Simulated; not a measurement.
# What other settings do to the phonons of Cu(111) slab, 3 layers

Wanted: the effect of changed and faulty phonon settings on Cu(111) slab, 3 layers.

Calculated with an electronic-structure code; DFT PBEsol, scalar-relativistic, plane waves, PAW.

Most raw output is cut from this account.

### Step 1. Starting point

The cell holds 3 atoms: 3 Cu. Its edges and angles: a = 2.470 Å, b = 2.470 Å, c = 32.137 Å, α = 90.0°, β = 90.0°, γ = 120.0°. Vacuum lies along c.

### Step 2. Zone-centre response

The cell comes from relaxations at this level that are not shown. The zone centre comes first: it holds the modes that light can see, as far as symmetry allows. No field response is asked, since the mesh shows no gap.

The input, input.yaml:

```yaml
crystal:
  lattice:
    - [2.4697446222, 0.0, 0.0]
    - [-1.2348723111, 2.1388615836, 0.0]
    - [0.0, 0.0, 32.1369403581]
  atoms:
    - { symbol: Cu, position: [0.0, 0.0, 0.2028144824] }
    - { symbol: Cu, position: [0.3333333333, 0.6666666667, 0.2671142587] }
    - { symbol: Cu, position: [0.6666666667, 0.3333333333, 0.3314140349] }
  periodic: [true, true, false]
kpoints:
  mp_grid: { grid: [18, 18, 1] }
hamiltonian:
  xc: pbesol
scf:
  occupations: { method: methfessel_paxton, width: 0.15 }
output:
  eigenvalues: true
phonons:
  method: dfpt
```

Launch:

```sh
$ dft run input.yaml --threads 8 --pin off --max-ram 14336MiB --backend cpu --events-out ev --progress --plain --runs-dir out
```

The job ended after 45 s (8 threads of Arm Neoverse V2, shared host; peak memory 1.8 GiB).

Numbers from this step:

```yaml
gap_on_the_k_mesh: 0 eV
sum_rule_residual_before_enforcement: 1.39e-4 eV/Å²
point_group: -3m
area_per_atom: 1.761 Å²
highest_optical_mode_at_the_zone_centre_no_lo_to_term: 231.9 cm⁻¹
lowest_optical_zone_centre_mode: 52.34 cm⁻¹
```

Patterns of degenerate modes are one choice out of their space. Modes at Γ:

```
mode  frequency (cm⁻¹)  symmetry
   1               0.0  acoustic
   2               0.0  acoustic
   3               0.0  acoustic
   4              52.3        Eg
   5              52.3        Eg
   6             101.8        Eu
   7             101.8        Eu
   8             139.9       A1g
   9             231.9       A2u
```

Displacements in mode 4 (52.3 cm⁻¹), the largest set to 1:
```
Cu1  0.18  1.00  0.00
Cu2  0.00  0.00  0.00
Cu3 -0.18 -1.00  0.00
```

Displacements in mode 7 (101.8 cm⁻¹), the largest set to 1:
```
Cu1  0.23 -0.50  0.00
Cu2 -0.46  1.00  0.00
Cu3  0.23 -0.50  0.00
```

Before it was imposed, the acoustic sum rule was missed by 1.4e-4 eV/Å². Small misses are needed for a sound result but don't prove that mesh and cutoff are converged. The lowest optical mode is real, 52.3 cm⁻¹.

### Step 3. Phonons on a q mesh

Stability and thermal properties need the whole zone. Linear response on a 6×6×1 q mesh gives force constants as far as a supercell of that size would.

Changes to input.yaml since step 2:

```diff
@@ -20 +20,10 @@
   method: dfpt
+  qmesh: [6, 6, 1]
+  temperatures: { t_max: 1000, t_step: 50 }
+  qpath:
+    path:
+      - [0.0, 0.0, 0.0]
+      - [0.5, 0.0, 0.0]
+      - [0.33333333, 0.33333333, 0.0]
+      - [0.0, 0.0, 0.0]
+    npoints: 10
```

Wall time 10 min (8 threads); peak memory 3.9 GiB.

This step gave:

- sum-rule residual before enforcement: 8.28e-5 eV/Å²
- lowest frequency on the path: 0 cm⁻¹
- highest frequency on the path or at a solved wavevector: 279.4 cm⁻¹
- mean frequency: 169.1 cm⁻¹
- lowest mode on the q mesh (acoustic modes at Γ apart): 41.52 cm⁻¹
- zero-point energy per atom: 31.44 meV
- heat capacity at 300 K: 23.48 J/(mol atoms K)
- vibrational entropy at 300 K: 32.82 J/(mol atoms K)

Frequencies (cm⁻¹) solved at each irreducible wavevector; negative means imaginary. Frequencies by wavevector, by row:

```
q in reciprocal lattice units  star  mode 1  mode 2  mode 3  mode 4  mode 5  mode 6  mode 7  mode 8  mode 9
                        0 0 0     1       0       0       0    52.3    52.3   101.8   101.8   139.9   231.9
                   0 0.1667 0     6    41.5    68.9    91.7   112.2   123.5   137.9   147.2   173.4   225.8
                   0 0.3333 0     6      88   121.8   131.8   138.9   156.5   181.8   226.9   240.4   249.8
                     0 -0.5 0     3   113.1   139.2   142.9   158.5     170   176.8     254   261.1   279.4
              0.1667 0.1667 0     6    74.8   125.2   134.4   143.4   156.1   184.8   202.8   224.6   229.1
              0.1667 0.3333 0    12   113.7   132.8   165.2   170.6   183.8   197.9   238.8   248.2   263.8
              0.3333 0.3333 0     2   134.7   134.7   158.5   214.8   214.8   215.2   230.7   242.8   242.8
```

Symmetry leaves 7 wavevectors to solve. The lowest mode among them, the acoustic zeros apart, lies at q = (0, 0.167, 0) and is real, 41.5 cm⁻¹.

### Step 4. Test: a path without a q mesh

The change under test: a path without a q mesh. Against the base run the input also has a cap on SCF iterations.

input.yaml, the sections that differ from step 3:

```yaml
scf:
  occupations: { method: methfessel_paxton, width: 0.15 }
  max_iter: 60
phonons:
  method: dfpt
  qpath: { path: [[0, 0, 0], [0.5, 0, 0]], npoints: 10 }
# crystal, kpoints, hamiltonian, output: as in step 3
```

Elapsed: 0.02 s, on 8 threads; peak memory 0.032 GiB.

The input was rejected at the start.

The program's message: “Error: invalid value for `phonons.qpath`: set with method: dfpt but no qmesh — the dispersion is interpolated from the force constants that qmesh's solves give; without qmesh the run has at most the z …”

The fault put into the input: a path without a q mesh.

### Step 5. Test: Gaussian smearing 0.3 eV

The change under test: Gaussian smearing 0.3 eV. Smearing changes how the states near the Fermi level or the gap screen a displacement. Against the base run the input also has a 2×2×1 q mesh.

input.yaml, the sections that differ from step 4:

```yaml
scf:
  occupations: { method: gaussian, width: 0.3 }
phonons:
  method: dfpt
  qmesh: [2, 2, 1]
  temperatures: { t_max: 1000, t_step: 50 }
  qpath:
    path:
      - [0.0, 0.0, 0.0]
      - [0.5, 0.0, 0.0]
      - [0.33333333, 0.33333333, 0.0]
      - [0.0, 0.0, 0.0]
    npoints: 10
# crystal, kpoints, hamiltonian, output: as in step 4
```

The job ended after 84 s (8 threads; peak memory 1.7 GiB; 11 min of CPU time).

This step gave:

| Quantity | Value |
| --- | --- |
| sum-rule residual before enforcement | 5.06e-5 eV/Å² |
| highest optical mode at the zone centre (no LO-TO term) | 232.1 cm⁻¹ |
| lowest optical zone-centre mode | 56.36 cm⁻¹ |
| lowest mode on the q mesh (acoustic modes at Γ apart) | 56.36 cm⁻¹ |
| highest frequency at a solved wavevector (no LO-TO term at Γ) | 279.3 cm⁻¹ |

Frequencies (cm⁻¹) solved at each irreducible wavevector; negative means imaginary. Frequencies by wavevector, by row:

```
q in reciprocal lattice units  star  mode 1  mode 2  mode 3  mode 4  mode 5  mode 6  mode 7  mode 8  mode 9
                        0 0 0     1       0       0       0    56.4    56.4   101.7   101.7   137.8   232.1
                     0 -0.5 0     3   113.1   140.2   141.6   157.2   176.4   177.1   254.7   261.3   279.3
```

Patterns of degenerate modes are one choice out of their space. Modes at Γ:

```
mode  frequency (cm⁻¹)  symmetry
   1               0.0  acoustic
   2               0.0  acoustic
   3               0.0  acoustic
   4              56.4        Eg
   5              56.4        Eg
   6             101.7        Eu
   7             101.7        Eu
   8             137.8       A1g
   9             232.1       A2u
```

With Gaussian smearing 0.3 eV the modes at Γ move by up to 4.0 cm⁻¹.

### Step 6. Results

```yaml
highest_optical_mode_at_the_zone_centre_no_lo_to_term_base: 232 cm⁻¹
lowest_optical_zone_centre_mode_base: 52.3 cm⁻¹
highest_optical_mode_at_the_zone_centre_no_lo_to_term_gaussian_smearing_0p3_ev: 232 cm⁻¹
lowest_optical_zone_centre_mode_gaussian_smearing_0p3_ev: 56.4 cm⁻¹
```

With a path without a q mesh the run was refused at the start: a path without a q mesh. With Gaussian smearing 0.3 eV the modes at Γ move by up to 4.0 cm⁻¹. With no gap, or one that is small against the smearing, the frequencies hang on the k mesh and the smearing, most of all near Kohn anomalies. In a sheet or slab the interpolated bending branch near Γ is rough, since the rotational sum rule isn't imposed. A phonon run warned that its eigensolver left some bands unconverged in a pass. The starting cell was built on a prototype and not taken from a measurement. These are harmonic frequencies at zero temperature: anharmonic shifts, linewidths and thermal expansion are left out.

[Logs are printed without paths, hosts, clocks, repeated set-up lines and the standing remarks that a program may print on its own settings, such as how far it seeks lower states.]

[Hosts, paths, dates, database ids (printed as entryN), source tags and the programs' standing remarks are cut or masked in the printed files.]
